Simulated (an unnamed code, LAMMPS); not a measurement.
# Glassy 62P2O5-14Al2O3-24BaO (mol %) (160 atoms): a short ab initio trajectory, part 3 of 3

How do the atoms of glassy 62P2O5-14Al2O3-24BaO (mol %) (160 atoms) move, and what local order do they keep?

unnamed code; Kohn-Sham DFT, PBE, PAW (set soft_2), plane waves.

The cell: 36 P, 8 Al, 7 Ba and 109 O. The quench rate of 1000 K/ps far exceeds what a furnace or splat quench reaches. The network of bonds at the start is that of the classical potential that made the cell. The Brillouin zone is sampled at Γ only, in a cell whose shortest periodic width is 13 Å. Spin–orbit coupling is left out.

So far, density (g/cm³): step 4 (structure statistics late in the run) 2.89.

### 5. Single point at the last frame (continued)

Electrostatic potential energy in the bc plane at fractional x = 0.210, with atoms of P and Al and Ba and O within 0.2 Å of it. With pseudopotentials it is smooth inside the atoms' cores, unlike the true potential.

Ten even steps from '0' (-43 eV) to '9' (10 eV), each cell a mean:
```
9998777774003200168999999976899999999
9962037785114411478999999999999999999
8762258999888877766899999999999999999
6565789999999999988999999999999999987
5776689999999999998888999999999999987
6566755899999999875445789999999999998
8888721466787789741112589999999999999
9999976300143369731002589999999999999
9999998300057899864334789999999999999
9999998644589999988778899999999999999
9999997326899999999999999999999999999
9999987558999999999999985578788889999
9877864468999999999999830047776224888
6201540036689999999999863378886102445
4212664330038999999999889999999764000
6788988874358999999999999999999985201
8999999999999999999999999999999984347
9999999999999999999999999999999961038
9999999999999999999999999999999986689
9999999999999999999999998888889999999
9999999999999999999999986213689999999
9999999999999999999999872000379999999
9999999999999888899999875101589999999
9999998888778633578999998766899999999
```
Columns run along b (13.2 Å; values clipped at the 3rd and 97th percentile), rows up along c (13.2 Å). Atoms in or near the plane, at fractional coordinates: P at (0.25, 0.66), P at (0.71, 0.09), Al at (0.05, 0.81), Ba at (0.53, 0.70), O at (0.29, 0.95), O at (0.86, 0.45), O at (0.66, 0.47), O at (0.06, 0.41), O at (0.11, 0.92).

ELF in the bc plane at fractional x = 0.210, with atoms of P and Al and Ba and O within 0.2 Å of it. It is the smooth field of the valence electrons, not physical close to the nuclei.

Values, 13 rows by 16 columns, each cell a mean:
```
0.42 0.74 0.63 0.44 0.68 0.74 0.19 0.42 0.30 0.05 0.19 0.77 0.65 0.08 0.00 0.01
0.33 0.72 0.60 0.15 0.49 0.31 0.43 0.77 0.74 0.18 0.03 0.19 0.15 0.02 0.00 0.02
0.02 0.18 0.45 0.31 0.04 0.13 0.10 0.30 0.40 0.28 0.04 0.01 0.01 0.00 0.01 0.06
0.07 0.58 0.78 0.67 0.39 0.74 0.47 0.62 0.42 0.80 0.32 0.00 0.00 0.00 0.01 0.05
0.02 0.22 0.40 0.36 0.34 0.72 0.51 0.56 0.65 0.76 0.18 0.01 0.01 0.00 0.00 0.00
0.00 0.03 0.51 0.78 0.50 0.16 0.12 0.10 0.29 0.15 0.21 0.09 0.07 0.07 0.12 0.01
0.39 0.38 0.42 0.62 0.27 0.04 0.02 0.22 0.13 0.41 0.74 0.66 0.32 0.65 0.72 0.17
0.72 0.66 0.50 0.57 0.68 0.53 0.10 0.64 0.58 0.25 0.63 0.46 0.27 0.69 0.70 0.34
0.45 0.51 0.20 0.56 0.77 0.55 0.05 0.27 0.33 0.09 0.09 0.02 0.02 0.18 0.51 0.45
0.17 0.02 0.01 0.11 0.24 0.06 0.01 0.05 0.02 0.03 0.06 0.06 0.19 0.27 0.72 0.73
0.05 0.00 0.00 0.00 0.00 0.01 0.03 0.05 0.03 0.04 0.15 0.39 0.66 0.23 0.24 0.20
0.11 0.02 0.03 0.02 0.01 0.09 0.46 0.30 0.03 0.10 0.31 0.14 0.30 0.12 0.03 0.28
0.02 0.06 0.09 0.15 0.42 0.32 0.30 0.22 0.04 0.25 0.25 0.46 0.27 0.12 0.02 0.02
```
Columns run along b (13.2 Å), rows up along c (13.2 Å). Atoms in or near the plane, at fractional coordinates: P at (0.25, 0.66), P at (0.71, 0.09), Al at (0.05, 0.81), Ba at (0.53, 0.70), O at (0.29, 0.95), O at (0.86, 0.45), O at (0.66, 0.47), O at (0.06, 0.41), O at (0.11, 0.92).

Mean Löwdin charges: Al +1.38, Ba +1.83, O -0.80, P +2.18 e (they miss 1.7 % of the electrons, so they add up to more than the cell's charge).

The surroundings of O110, which has 1 bonded neighbour where the commonest count for O is 2, nearest first, numbered as they follow in the input and with coordinates relative to it.

```csv
atom,x,y,z,distance (Å),bonds,Löwdin charge (e),Fx,Fy,Fz (eV/Å)
O110,0.00,0.00,0.00,0.00,1,-0.83,0.20,1.48,-1.00
P8,-0.24,-0.40,1.39,1.46,4,2.15,0.83,-1.62,0.02
O92,-0.67,-1.93,1.36,2.45,2,-0.80,0.91,-0.28,1.08
O89,1.16,-0.11,2.28,2.56,2,-0.74,-1.85,-2.19,-3.36
O139,-1.35,0.29,2.27,2.66,2,-0.74,1.11,0.12,1.11
O71,-0.57,-0.41,-3.09,3.17,2,-0.72,-0.19,1.50,1.36
O78,1.34,-1.94,-2.20,3.22,2,-0.70,-0.99,0.90,-0.73
P34,-1.55,0.86,-2.70,3.23,5,2.12,-0.79,0.33,-0.27
O116,-2.31,1.79,-1.53,3.30,2,-0.69,0.71,-1.72,-0.66
O155,-0.43,2.12,-2.90,3.62,2,-0.72,-1.66,-2.06,0.24
Ba46,3.01,2.04,0.00,3.63,6,1.83,0.59,-0.85,0.15
O108,-2.74,-0.39,-2.37,3.64,2,-0.73,0.47,0.51,1.05
O105,3.50,-0.84,0.56,3.65,2,-0.81,-1.10,1.85,0.53
```

The column of bonds counts only the pairs O-P within 2.11 Å, O-Al within 2.49 Å, O-Ba within 3.29 Å; other neighbours, such as metal atoms beside each other in a compound, aren't counted, and periodic images can show an atom twice.

### 6. Summary of results

```yaml
mean_temperature_second_half: 631.1 K
temperature_swing_second_half: 34.81 K
slope_of_the_conserved_energy_against_time_by_least_squares: -0.5341 meV/atom/ps
free_energy_per_atom: -844.2522 eV/atom
pressure: 0.948 GPa
r_m_s_force_component: 1.101 eV/Å
spacing_of_highest_filled_and_lowest_empty_level: 1.316 eV
wall_time_of_the_2_dft_runs: 26 min
```

Over the second half of 63 fs the temperature averages 631 K, rising from about 576 to 658 K (means over the first and last quarter of that half). The conserved energy stays within 0.12 meV/atom, peak to peak. The mean temperature of 631 K lies well off the 400 K of the input, so the thermostat hasn't yet brought the run to equilibrium. The count of bonds goes from 226 in the first frame to 227 in the last, by one set of cutoffs: 3 pairs passed out of them and 4 came within. The run spans 0.06 ps, too short for its means to be equilibrium values. With the cutoffs above, 62 % of Al atoms have 4, 43 % of Ba atoms have 6, 79 % of O atoms have 2 and 92 % of P atoms have 4 bonded neighbours. 67 % of the oxygens bridge two formers (P and Al) and 33 % are non-bridging.

Between filled and empty levels lie 1.32 eV (at Γ alone); a semilocal functional tends to put such gaps too low. In a disordered cell it changes from sample to sample, and tail or defect levels can set it.

What to keep in mind: The starting topology of bonds comes from the classical model; in DFT 3 of its 226 bonded pairs passed out of the cutoffs and 4 came within them. The stress is far from hydrostatic: its diagonal is 2.2, -1.8, 2.5 GPa, compression counted positive. The pressure of a single frame lacks the kinetic term, about 0.60 GPa here.

Wall times in the study that this comes from, which may hold more runs than are used here (Ba7Al8P36O109, 160 atoms), on shared hosts:

| program | run | level | k-mesh | cutoff | hardware | wall time |
| --- | --- | --- | --- | --- | --- | --- |
| unnamed code | dynamics of 63 steps | PBE | 1×1×1 | 420 eV | 4 threads of Intel Xeon Platinum 8488C (Sapphire Rapids) | 25 min |
| unnamed code | SCF and DOS | PBE | 1×1×1 | 420 eV | 4 threads of Intel Xeon Platinum 8488C (Sapphire Rapids) | 78 s |

[Logs are printed without paths, hosts, clocks, repeated set-up lines and the standing remarks that a program may print on its own settings, such as how far it seeks lower states.]

[Hosts, paths, dates, database ids (printed as entryN), source tags and the programs' standing remarks are cut or masked in the printed files.]
